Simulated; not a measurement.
**Electron–phonon scattering in Ta2Ti in the C11b ordering**

Question: is the lattice of Ta2Ti in the C11b ordering stable, and if so, what are its coupling constant and resistivity?

Program: an electronic-structure code. Level of theory: DFT PBE, scalar-relativistic, plane waves, PAW. Results are calculated unless marked as measured.

The structure was built from a prototype and need not be the compound's stable phase.

**1. Starting point**

The structure is tetragonal, space group I4/mmm (No. 139). Conventional cell: a = 3.300 Å, b = 3.300 Å, c = 9.901 Å, α = 90.00°, β = 90.00°, γ = 90.00°. Nearest to Ti lie 8 Ta at 2.86 Å. Nearest to Ta lie 4 Ti at 2.86 Å and 4 Ta at 2.86 Å. Farther neighbours are not listed.

**2. Relaxing cell and atoms**

Lattice constant and positions set the bands and the force constants, so the cell is relaxed first.

Contents of input.yaml:

```yaml
crystal:
  lattice:
    - [3.30025, 0.0, 0.0]
    - [0.0, 3.30025, 0.0]
    - [1.65012, 1.65012, 4.95037]
  atoms:
    - { symbol: Ti, position: [0.0, 0.0, 0.0] }
    - { symbol: Ta, position: [0.66666667, 0.66666667, 0.66666667] }
    - { symbol: Ta, position: [0.33333333, 0.33333333, 0.33333333] }
kpoints:
  mp_grid: { grid: [10, 10, 10] }
hamiltonian:
  xc: pbe
scf:
  occupations: { method: gaussian, width: 0.1 }
output:
  forces: true
  stress: true
  eigenvalues: true
relax:
  adjacent_minimum: "off"
  f_tol: 0.005
  max_steps: 80
  cell: { stress_tol: 0.05 }
```

Started as:

```sh
$ dft run input.yaml --threads 4 --pin off --max-ram 8192MiB --backend cpu --events-out ev --progress --plain --runs-dir out
```

Numbers of over 12 decimals in the logs are rounded to 6 here.

What it wrote:

```text
Engine: dft, aarch64-unknown-linux-gnu
Pseudopotentials: kind: paw
Pseudopotential: Ti, paw, valence charge 12, recommended cutoff 420 eV (normal), Ti.paw
Pseudopotential: Ta, paw, valence charge 13, recommended cutoff 420 eV (normal), Ta.paw
Functional definition: PBE
  parameter kappa = 0.804
  parameter beta = 0.066725
  exchange = pbe_x(kappa = kappa, mu = beta*pi^2/3)
  correlation = pbe_c(beta = beta)
Crystal: 3 atoms, lattice volume = 53.918 Å³
Basis set: ecut = 420 eV, 1045 PW (Γ), exchange–correlation on 48×48×80 points (8 copies of the dense FFT grid, shifted against one another)
Bands: 23, of which v1, the nominal top of the filled ones, is band 19 counted from 1 (18 counted from 0)
Symmetry: 16 space group operations
Space group: I4/mmm (ITA 139), of the structure as read, at distance tolerance 3.8e-5 Å
k-points: 102 of 1000
Non-local potential: Ti, projectors of the file, l = 0: 3, l = 1: 2, l = 2: 3, l = 3: 1
Non-local potential: Ta, projectors of the file, l = 0: 3, l = 1: 2, l = 2: 2, l = 3: 1
PAW form: soft (Blöchl's): semilocal exchange-correlation on the pseudo side does not see the compensation charge
PAW one-centre angular grid: Ti, 590 points (default); XC on 64 Gauss nodes
PAW one-centre angular grid: Ta, 590 points (default); XC on 64 Gauss nodes
Initial density: superposition of atomic densities (neutral atoms: chi_scale 0, normalization atom), corrected by the library's trained network
Initial wavefunctions: pseudopotential atomic-orbital guess
Functional: x = pbe(κ = 0.804, μ = 0.219515), c = pbe(β = 0.066725)
SCF iter   1: F=—  HF=-22363.971299 eV  |F-HF|=—  |Δ(HF+E_count)|=         —  Δρ=1.27e-2  dr2=2.31e-1  ethr=1.77e-3  ⟨swp⟩=4.1  Hψ=9323  notcnv=0
preconditioner: auto → Kerker (q_TF=auto, 2.574 Å⁻¹)  [metal: Δε(μ)=0.013 eV  Ē_g=3.424 eV  σ=0.100 eV  W_gap=0.07  n_scr=12 (ndim 8)  ℏωp=18.9 eV  f_vac=0.000  D(μ)=6.06/eV (n_scr^D=78)]
SCF iter   2: F=—  HF=-22363.955275 eV  |F-HF|=—  |Δ(HF+E_count)|=   1.60e-2  Δρ=4.81e-3  dr2=3.58e-2  ethr=6.09e-4  ⟨swp⟩=1.9  Hψ=3349  notcnv=0  defer=10
SCF iter   3: F=—  HF=-22363.952306 eV  |F-HF|=—  |Δ(HF+E_count)|=   2.97e-3  Δρ=8.22e-4  dr2=3.62e-4  ethr=9.43e-5  ⟨swp⟩=2.0  Hψ=2619  notcnv=0  defer=10
SCF iter   4: F=—  HF=-22363.952319 eV  |F-HF|=—  |Δ(HF+E_count)|=   1.25e-5  Δρ=1.92e-4  dr2=1.52e-5  ethr=9.52e-7  ⟨swp⟩=2.0  Hψ=2917  notcnv=0  defer=10
SCF iter   5: F=—  HF=-22363.952324 eV  |F-HF|=—  |Δ(HF+E_count)|=   5.00e-6  Δρ=3.40e-5  dr2=8.56e-7  ethr=3.99e-8  ⟨swp⟩=2.0  Hψ=2853  notcnv=0  defer=11
SCF iter   6: F=-22363.952324 eV  HF=-22363.952324 eV  |F-HF|=5.22e-9  |Δ(HF+E_count)|=   2.15e-8  Δρ=5.20e-6  dr2=1.24e-8  ethr=2.63e-10  ⟨swp⟩=6.0  Hψ=9186  notcnv=0
SCF 1 converged in 6 iterations: F = -22363.952324 eV  dr2 = 1.24e-8
  greatest PAW one-centre occupation: 0.999 electrons in one spin orbital (limit 2), on the Ta atom at site 2 (counted from 0), in its partial waves of l = 0
relax step   1: F+E_penalty+E_count = -22363.95232363 eV  Δ(F+E_penalty+E_count) = +0.000e0 eV  max|allowed force component| = 3.431e-1 eV/Å  Δτ_max = 0.0000 Å  P = -1.215 GPa  Ω = 53.918 Å³  (6 SCF iters, dr2 threshold 1.00e-7 eV, accepted)
Crystal: 3 atoms, lattice volume = 52.457 Å³
Basis set: ecut = 420 eV, 1021 PW (Γ), exchange–correlation on 48×48×80 points (8 copies of the dense FFT grid, shifted against one another)
Initial density: handed on by an earlier stage of this run
Initial wavefunctions: those handed on with the density
iter 1 solved again at ethr=2.75e-3 eV; its pass at ethr=3.10e-3 eV (dr2=1.04e0 eV) is discarded
SCF iter   1: F=—  HF=-22364.037158 eV  |F-HF|=—  |Δ(HF+E_count)|=         —  Δρ=2.50e-2  dr2=1.06e0  ethr=2.75e-3  ⟨swp⟩=1.0  Hψ=15166  notcnv=0
preconditioner: auto → Kerker (q_TF=auto, 2.586 Å⁻¹)  [metal: Δε(μ)=0.013 eV  Ē_g=3.640 eV  σ=0.100 eV  W_gap=0.07  n_scr=10 (ndim 8)  ℏωp=19.2 eV  f_vac=0.000  D(μ)=4.52/eV (n_scr^D=54)]
SCF iter   2: F=—  HF=-22363.949704 eV  |F-HF|=—  |Δ(HF+E_count)|=   8.75e-2  Δρ=1.00e-2  dr2=2.03e-1  ethr=2.75e-3  ⟨swp⟩=2.2  Hψ=2840  notcnv=0
SCF iter   3: F=—  HF=-22363.926232 eV  |F-HF|=—  |Δ(HF+E_count)|=   2.35e-2  Δρ=1.88e-3  dr2=2.56e-3  ethr=5.34e-4  ⟨swp⟩=2.3  Hψ=3045  notcnv=0  defer=1
SCF iter   4: F=—  HF=-22363.925690 eV  |F-HF|=—  |Δ(HF+E_count)|=   5.42e-4  Δρ=3.55e-4  dr2=1.51e-4  ethr=6.74e-6  ⟨swp⟩=2.1  Hψ=3327  notcnv=0  defer=2
SCF iter   5: F=—  HF=-22363.925678 eV  |F-HF|=—  |Δ(HF+E_count)|=   1.26e-5  Δρ=7.40e-5  dr2=2.49e-6  ethr=3.98e-7  ⟨swp⟩=2.0  Hψ=2728  notcnv=0  defer=2
SCF iter   6: F=-22363.925677 eV  HF=-22363.925677 eV  |F-HF|=1.08e-7  |Δ(HF+E_count)|=   3.01e-7  Δρ=1.76e-5  dr2=1.54e-7  ethr=7.89e-10  ⟨swp⟩=7.4  Hψ=11471  notcnv=0
the search or the solves at the SCF's close seem to have found levels that the self-consistency loop had missed (the run counts 3). By its estimate they hold under 1e-12 electrons; where the run keeps them, the occupations were computed again with them
SCF 2 converged in 6 iterations: F = -22363.925677 eV  dr2 = 1.54e-7
  greatest PAW one-centre occupation: 1.000 electrons in one spin orbital (limit 2), on the Ta atom at site 2 (counted from 0), in its partial waves of l = 0
relax step   2: F+E_penalty+E_count = -22363.92567726 eV  Δ(F+E_penalty+E_count) = +2.665e-2 eV  max|allowed force component| = 5.964e-1 eV/Å  Δτ_max = 0.0751 Å  P = +5.423 GPa  Ω = 52.457 Å³  energy of the carried Pulay correction = +3.836e-4 eV  (6 SCF iters, dr2 threshold 3.00e-7 eV, rejected (line search))
Crystal: 3 atoms, lattice volume = 54.617 Å³
Basis set: ecut = 420 eV, 1085 PW (Γ), exchange–correlation on 48×48×80 points (8 copies of the dense FFT grid, shifted against one another)
iter 1 solved again at ethr=6.45e-4 eV; its pass at ethr=3.10e-3 eV (dr2=2.45e-1 eV) is discarded
SCF iter   1: F=—  HF=-22363.983023 eV  |F-HF|=—  |Δ(HF+E_count)|=         —  Δρ=1.20e-2  dr2=2.44e-1  ethr=6.45e-4  ⟨swp⟩=1.0  Hψ=14127  notcnv=0
preconditioner: auto → Kerker (q_TF=auto, 2.568 Å⁻¹)  [metal: Δε(μ)=0.006 eV  Ē_g=3.363 eV  σ=0.100 eV  W_gap=0.04  n_scr=12 (ndim 8)  ℏωp=18.8 eV  f_vac=0.000  D(μ)=6.52/eV (n_scr^D=102)]
SCF iter   2: F=—  HF=-22363.965513 eV  |F-HF|=—  |Δ(HF+E_count)|=   1.75e-2  Δρ=4.64e-3  dr2=4.32e-2  ethr=6.42e-4  ⟨swp⟩=2.0  Hψ=2622  notcnv=0
SCF iter   3: F=—  HF=-22363.960989 eV  |F-HF|=—  |Δ(HF+E_count)|=   4.52e-3  Δρ=6.79e-4  dr2=6.74e-4  ethr=1.14e-4  ⟨swp⟩=1.8  Hψ=2486  notcnv=0
SCF iter   4: F=—  HF=-22363.960897 eV  |F-HF|=—  |Δ(HF+E_count)|=   9.20e-5  Δρ=1.99e-4  dr2=2.49e-5  ethr=1.77e-6  ⟨swp⟩=2.0  Hψ=2891  notcnv=0
SCF iter   5: F=—  HF=-22363.960891 eV  |F-HF|=—  |Δ(HF+E_count)|=   5.32e-6  Δρ=3.44e-5  dr2=8.03e-7  ethr=6.55e-8  ⟨swp⟩=2.0  Hψ=2890  notcnv=0
SCF iter   6: F=—  HF=-22363.960892 eV  |F-HF|=—  |Δ(HF+E_count)|=   2.45e-7  Δρ=6.31e-6  dr2=1.97e-8  ethr=2.11e-9  ⟨swp⟩=2.0  Hψ=2777  notcnv=0
SCF iter   7: F=—  HF=-22363.960892 eV  |F-HF|=—  |Δ(HF+E_count)|=   1.87e-9  Δρ=1.16e-6  dr2=8.62e-10  ethr=5.19e-11  ⟨swp⟩=2.1  Hψ=3788  notcnv=0
SCF iter   8: F=—  HF=-22363.960892 eV  |F-HF|=—  |Δ(HF+E_count)|=  3.64e-12  Δρ=2.67e-7  dr2=4.40e-11  ethr=2.27e-12  ⟨swp⟩=1.6  Hψ=2795  notcnv=0
SCF iter   9: F=-22363.960892 eV  HF=-22363.960892 eV  |F-HF|=7.28e-12  |Δ(HF+E_count)|=  1.09e-11  Δρ=4.15e-8  dr2=9.70e-13  ethr=1.00e-12  ⟨swp⟩=6.1  Hψ=10231  notcnv=0
the search or the solves at the SCF's close seem to have found levels that the self-consistency loop had missed (the run counts 1). By its estimate they hold under 1e-12 electrons; where the run keeps them, the occupations were computed again with them
SCF 3 converged in 9 iterations: F = -22363.960892 eV  dr2 = 9.70e-13
relax step   3: F+E_penalty+E_count = -22363.96089174 eV  Δ(F+E_penalty+E_count) = -8.568e-3 eV  max|allowed force component| = 6.706e-2 eV/Å  Δτ_max = 0.0472 Å  P = -2.226 GPa  Ω = 54.617 Å³  energy of the carried Pulay correction = -1.799e-4 eV  (9 SCF iters, accepted)
[...]
relax step   4: F+E_penalty+E_count = -22363.96910525 eV  Δ(F+E_penalty+E_count) = -8.214e-3 eV  max|allowed force component| = 3.471e-2 eV/Å  Δτ_max = 0.0103 Å  P = +0.259 GPa  Ω = 53.692 Å³  energy of the carried Pulay correction = +5.861e-5 eV  (6 SCF iters, dr2 threshold 3.00e-7 eV, accepted)
[...]
relax step   5: F+E_penalty+E_count = -22363.96936529 eV  Δ(F+E_penalty+E_count) = -2.600e-4 eV  max|allowed force component| = 2.779e-3 eV/Å  Δτ_max = 0.0030 Å  P = +0.015 GPa  Ω = 53.753 Å³  energy of the carried Pulay correction = +4.266e-5 eV  (6 SCF iters, dr2 threshold 2.86e-7 eV, accepted)
Initial wavefunctions: pseudopotential atomic-orbital guess (no wavefunctions were taken with the density)
iter 1 solved again at ethr=6.57e-8 eV; its pass at ethr=3.10e-3 eV (dr2=2.50e-5 eV) is discarded
SCF iter   1: F=—  HF=-22363.969301 eV  |F-HF|=—  |Δ(HF+E_count)|=         —  Δρ=2.29e-4  dr2=6.41e-7  ethr=6.57e-8  ⟨swp⟩=4.0  Hψ=15974  notcnv=0
preconditioner: auto → Kerker (q_TF=auto, 2.575 Å⁻¹)  [metal: Δε(μ)=0.011 eV  Ē_g=3.458 eV  σ=0.100 eV  W_gap=0.06  n_scr=10 (ndim 8)  ℏωp=19.0 eV  f_vac=0.000  D(μ)=6.21/eV (n_scr^D=78)]
SCF iter   2: F=—  HF=-22363.969347 eV  |F-HF|=—  |Δ(HF+E_count)|=   4.56e-5  Δρ=1.16e-4  dr2=1.65e-7  ethr=1.69e-9  ⟨swp⟩=1.2  Hψ=2407  notcnv=0
SCF iter   3: F=—  HF=-22363.969361 eV  |F-HF|=—  |Δ(HF+E_count)|=   1.48e-5  Δρ=1.00e-6  dr2=1.46e-10  ethr=4.33e-10  ⟨swp⟩=1.0  Hψ=2346  notcnv=0
iter 4 did not close the SCF: its close was put off for the readings that it lacked (scf_convergence_deferred on its scf_iter line)
SCF iter   4: F=-22363.969361 eV  HF=-22363.969361 eV  |F-HF|=1.09e-11  |Δ(HF+E_count)|=  5.06e-10  Δρ=3.27e-7  dr2=2.69e-11  ethr=1.00e-12  ⟨swp⟩=2.7  Hψ=4224  notcnv=0
iter 5 did not close the SCF: its close was put off for the readings that it lacked (scf_convergence_deferred on its scf_iter line)
SCF iter   5: F=-22363.969361 eV  HF=-22363.969361 eV  |F-HF|=3.64e-12  |Δ(HF+E_count)|=  1.46e-11  Δρ=4.83e-8  dr2=7.81e-13  ethr=1.00e-12  ⟨swp⟩=1.0  Hψ=2346  notcnv=0
iter 6 did not close the SCF: its close was put off for the readings that it lacked (scf_convergence_deferred on its scf_iter line)
SCF iter   6: F=-22363.969361 eV  HF=-22363.969361 eV  |F-HF|=0.00e0  |Δ(HF+E_count)|=    0.00e0  Δρ=1.07e-8  dr2=4.84e-14  ethr=1.00e-12  ⟨swp⟩=1.0  Hψ=2346  notcnv=0
iter 7 did not close the SCF: its close was put off for the readings that it lacked (scf_convergence_deferred on its scf_iter line)
SCF iter   7: F=-22363.969361 eV  HF=-22363.969361 eV  |F-HF|=1.46e-11  |Δ(HF+E_count)|=  7.28e-12  Δρ=2.59e-9  dr2=2.55e-15  ethr=1.00e-12  ⟨swp⟩=1.0  Hψ=2346  notcnv=0
SCF iter   8: F=-22363.969361 eV  HF=-22363.969361 eV  |F-HF|=3.64e-12  |Δ(HF+E_count)|=    0.00e0  Δρ=5.18e-10  dr2=1.36e-16  ethr=1.00e-12  ⟨swp⟩=2.2  Hψ=6768  notcnv=0
SCF 6 converged in 8 iterations: F = -22363.969361 eV  dr2 = 1.36e-16
relax step   6: F+E_penalty+E_count = -22363.96936135 eV  Δ(F+E_penalty+E_count) = +3.941e-6 eV  max|allowed force component| = 2.815e-3 eV/Å  Δτ_max = 0.0000 Å  P = +0.016 GPa  Ω = 53.753 Å³  stress off target by 2.84e-2 GPa  SCF on the basis re-selected at this cell (its energy is not comparable with the rows above)  (8 SCF iters)
basis re-selected at this cell: Δ(F+E_penalty+E_count) = +3.941e-6 eV, ΔP = +0.001 GPa vs the last step (what re-selecting the basis moved, of the pressure what is left beyond the Pulay correction that the steps carried, after the strain that the cell walked since its last selection, with what the two solves' SCF thresholds leave and, on support functions, any second-order correction that the steps lacked; it is no m [...]
SCF converged after 8 iterations
Free energy (F): -22363.969361 eV
Harris-Foulkes:  -22363.969361 eV  (|F-HF|=3.64e-12)
Internal energy: -22363.938309 eV  (E = F + TS)
E sigma→0 (E₀):  -22363.953835 eV
Entropy (-TS):   -0.031052 eV (-10.351 meV/atom)
Fermi energy:    16.734706 eV
--- Per-component energies (eV) ---
  E_band       = -370.763858
  E_kinetic    = 1004.000544
  E_local      = -1924.289412  (includes V_loc(G=0)·N_el)
  E_nonlocal   = 37.565349
  E_hartree    = 719.083659
  E_xc         = -534.141933
  E_vxc        = -529.740695  (∫ρ·V_xc dr)
  E_paw        = -17840.653965  (= ΣΔE_a)
  E_vpaw       = -396.467400  (= ΣTr[D̂ρ^β])
  E_aug_tail   = 0.000438  (compensation charges beyond the density's cutoff)
  E_ewald      = -3825.502989
  E_smearing   = -0.031052  (= −TS)
  E_closure    = 0.000000  (closes the sum)
  Σ components = -22363.969361   (vs F -22363.969361, Δ=0.00e0)
--- Forces (eV/Å), atoms counted from 1 ---
  atom   1  Ti     0.00000000     0.00000000     0.00000000
  atom   2  Ta     0.00000000     0.00000000    -0.00281493
  atom   3  Ta    -0.00000000    -0.00000000     0.00281493
  max |Σ_I F_I| component: 4.34e-19 eV/Å
--- Stress (GPa, compression-positive) ---
        0.028404      -0.000000       0.000000
       -0.000000       0.028404       0.000000
        0.000000       0.000000      -0.010261
  P = ⅓ Tr σ = 0.0155 GPa (0.155 kbar)
--- Band table (eV; the first three rows and the last of 102) ---
  k-point 0: bands = [... 15 lower, 14.8919, 15.3485, 17.3427, 17.6906, 17.6906, 18.7976, 18.7976, 19.0612]
  k-point 1: bands = [... 15 lower, 14.7324, 15.5617, 17.3837, 17.6677, 17.6677, 18.4015, 18.4015, 19.5719]
  k-point 2: bands = [... 15 lower, 14.3354, 16.0508, 17.5057, 17.6065, 17.6065, 18.0165, 18.0165, 19.5588]
  k-point 101: bands = [... 15 lower, 15.4290, 15.8779, 15.9183, 15.9873, 17.1945, 17.5659, 19.6649, 19.8060]
--- Relaxed structure (5 steps of the walk, 4 accepted, 1 SCFs on fresh bases) ---
  F+E_penalty+E_count = -22363.96936135 eV   max|allowed force component| = 2.815e-3 eV/Å   (the final SCF, on the basis selected at the relaxed cell)
  cell:  # Å, volume = 53.7533 Å³
    - [3.330364, -4.246878774378646e-13, 1.6818764633758018e-6]
    - [-4.24687877525237e-13, 3.330364, 1.6818764633742554e-6]
    - [1.665180, 1.665180, 4.846427]
  atoms:
    - { symbol: Ti, position: [0, 0, 1.168076646105359e-19] }
    - { symbol: Ta, position: [0.670096, 0.670096, 0.659807] }
    - { symbol: Ta, position: [0.329904, 0.329904, 0.340193] }
```

Run time: 10 s. Hardware: 4 threads of Arm Neoverse V2, shared host; peak memory 0.45 GiB.

The steps of the relaxation:

| step | energy less that of the first step (eV) | largest force component (eV/Å) | pressure (GPa) | volume (Å³) |
| --- | --- | --- | --- | --- |
| 1 | 0.0000 | 0.3431 | -1.22 | 53.92 |
| 2 | 0.0266 | 0.5964 | 5.42 | 52.46 |
| 3 | -0.0086 | 0.0671 | -2.23 | 54.62 |
| 4 | -0.0168 | 0.0347 | 0.26 | 53.69 |
| 5 | -0.0170 | 0.0028 | 0.02 | 53.75 |
| 6* | -0.0170 | 0.0028 | 0.02 | 53.75 |

Relaxation steps marked * repeat the geometry before them on a plane-wave basis chosen anew for their cell, so energy and pressure can jump there. Relaxation step 2 was tried and not accepted.

Forces are held to the 16 operations that the run works with; a distortion that breaks them can't arise in this run.

| conventional cell, symmetrised | before | after | change |
| --- | --- | --- | --- |
| a (Å) | 3.300 | 3.330 | +0.9 % |
| b (Å) | 3.300 | 3.330 | +0.9 % |
| c (Å) | 9.901 | 9.693 | -2.1 % |
| volume (Å³/atom) | 17.97 | 17.92 | -0.3 % |

The atoms that moved most (Å, as changes of fractional coordinates times the final cell):

| atom | dx | dy | dz | length |
| --- | --- | --- | --- | --- |
| Ta2 | 0.000 | 0.000 | -0.033 | 0.033 |
| Ta3 | 0.000 | 0.000 | 0.033 | 0.033 |

Final coordinates:

```cif
data_structure
_symmetry_space_group_name_H-M 'P 1'
_symmetry_Int_Tables_number 1
_cell_length_a 3.3304
_cell_length_b 3.3304
_cell_length_c 5.3883
_cell_angle_alpha 71.999
_cell_angle_beta 71.999
_cell_angle_gamma 90.000
_cell_volume 53.75
loop_
_atom_site_label
_atom_site_type_symbol
_atom_site_fract_x
_atom_site_fract_y
_atom_site_fract_z
_atom_site_occupancy
Ti1 Ti 0.00000 0.00000 0.00000 1
Ta2 Ta 0.67010 0.67010 0.65981 1
Ta3 Ta 0.32990 0.32990 0.34019 1
```

This step gave:

- pressure: 0.01552 GPa
- volume per atom: 17.92 Å³
- metallic on mesh: yes
- gap on the k-mesh: 0 eV

The largest force is now 0.0028 eV/Å and the largest stress component 0.028 GPa.

**3. Tight relaxation**

Phonons are second derivatives about the minimum, so the remaining forces must be small: the thresholds are tightened.

Contents of input.yaml:

```yaml
crystal:
  lattice:
    - [3.3303643153, 0.0, 1.6819e-06]
    - [0.0, 3.3303643153, 1.6819e-06]
    - [1.6651797102, 1.6651797102, 4.8464265502]
  atoms:
    - { symbol: Ti, position: [0.0, 0.0, 0.0] }
    - { symbol: Ta, position: [0.6700963603, 0.6700963603, 0.6598072795] }
    - { symbol: Ta, position: [0.3299036397, 0.3299036397, 0.3401927205] }
kpoints:
  mp_grid: { grid: [8, 8, 8] }
hamiltonian:
  xc: pbe
scf:
  occupations: { method: methfessel_paxton, width: 0.2 }
output:
  forces: true
  stress: true
  eigenvalues: true
relax:
  adjacent_minimum: "off"
  f_tol: 0.001
  max_steps: 60
  cell: { stress_tol: 0.01 }
```

What it wrote:

```text
[the first part of the log is left out]
  E_vxc        = -529.782725  (∫ρ·V_xc dr)
  E_paw        = -17840.682067  (= ΣΔE_a)
  E_vpaw       = -396.513072  (= ΣTr[D̂ρ^β])
  E_aug_tail   = 0.000431  (compensation charges beyond the density's cutoff)
  E_ewald      = -3827.286567
  E_smearing   = -0.007822  (= −TS)
  E_closure    = -0.000000  (closes the sum)
  Σ components = -22363.962162   (vs F -22363.962162, Δ=0.00e0)
[...]
--- Stress (GPa, compression-positive) ---
       -0.002703       0.000000      -0.000000
        0.000000      -0.002703      -0.000000
       -0.000000      -0.000000       0.004677
  P = ⅓ Tr σ = -0.0002 GPa (-0.002 kbar)
--- Band table (eV; the first three rows and the last of 59) ---
[...]
--- Relaxed structure (6 steps of the walk, 4 accepted, 1 SCFs on fresh bases) ---
[...]
cell:  # Å, volume = 53.6883 Å³
    - [3.311960, -4.2233319361633814e-13, 1.67257432979792e-6]
    - [-4.2233319361679373e-13, 3.311960, 1.672574329798825e-6]
    - [1.655977, 1.655977, 4.894516]
  atoms:
    - { symbol: Ti, position: [0, 0, 0] }
    - { symbol: Ta, position: [0.669768, 0.669768, 0.660465] }
    - { symbol: Ta, position: [0.330232, 0.330232, 0.339535] }
```

It took 6.4 s on 4 threads; peak memory 0.41 GiB; 24 s of CPU time.

Step by step:

| step | energy less that of the first step (eV) | largest force component (eV/Å) | pressure (GPa) | volume (Å³) |
| --- | --- | --- | --- | --- |
| 1 | 0.0000 | 0.0183 | -0.04 | 53.75 |
| 2 | -0.0018 | 0.0028 | -0.01 | 53.69 |
| 3 | -0.0018 | 0.0032 | 0.02 | 53.68 |
| 4 | -0.0018 | 0.0001 | -0.01 | 53.69 |
| 5 | -0.0018 | 0.0002 | 0.03 | 53.68 |
| 6 | -0.0018 | 0.0000 | 0.00 | 53.69 |
| 7 | -0.0018 | 0.0000 | 0.00 | 53.69 |

The log counts 1 steps on a newly chosen plane-wave basis, not all of them marked here; energy and pressure can jump at such steps. Relaxation steps 3, 5 were tried and not accepted.

| conventional cell, symmetrised | before | after | change |
| --- | --- | --- | --- |
| a (Å) | 3.330 | 3.312 | -0.6 % |
| b (Å) | 3.330 | 3.312 | -0.6 % |
| c (Å) | 9.693 | 9.789 | +1.0 % |
| volume (Å³/atom) | 17.92 | 17.90 | -0.1 % |

The relaxed structure:

```
Ti Ta
1.0
     3.31196    0.00000    0.00000
     0.00000    3.31196    0.00000
     1.65598    1.65598    4.89452
Ti Ta
1 2
Cartesian
  0.0000 0.0000 0.0000
  3.3120 3.3120 3.2327
  1.6560 1.6560 1.6619
```

Numbers from this step:

```
pressure        : -2.43e-4 GPa
volume per atom : 17.90 Å³
```

The largest force is now zero by symmetry and the largest stress component 0.0047 GPa, small enough for phonons.

(Part 1 of 4 ends here.)

[Logs are printed without paths, hosts, clocks, repeated set-up lines and the standing remarks that a program may print on its own settings, such as how far it seeks lower states.]

[Hosts, paths, dates, database ids (printed as entryN), source tags and the programs' standing remarks are cut or masked in the printed files.]
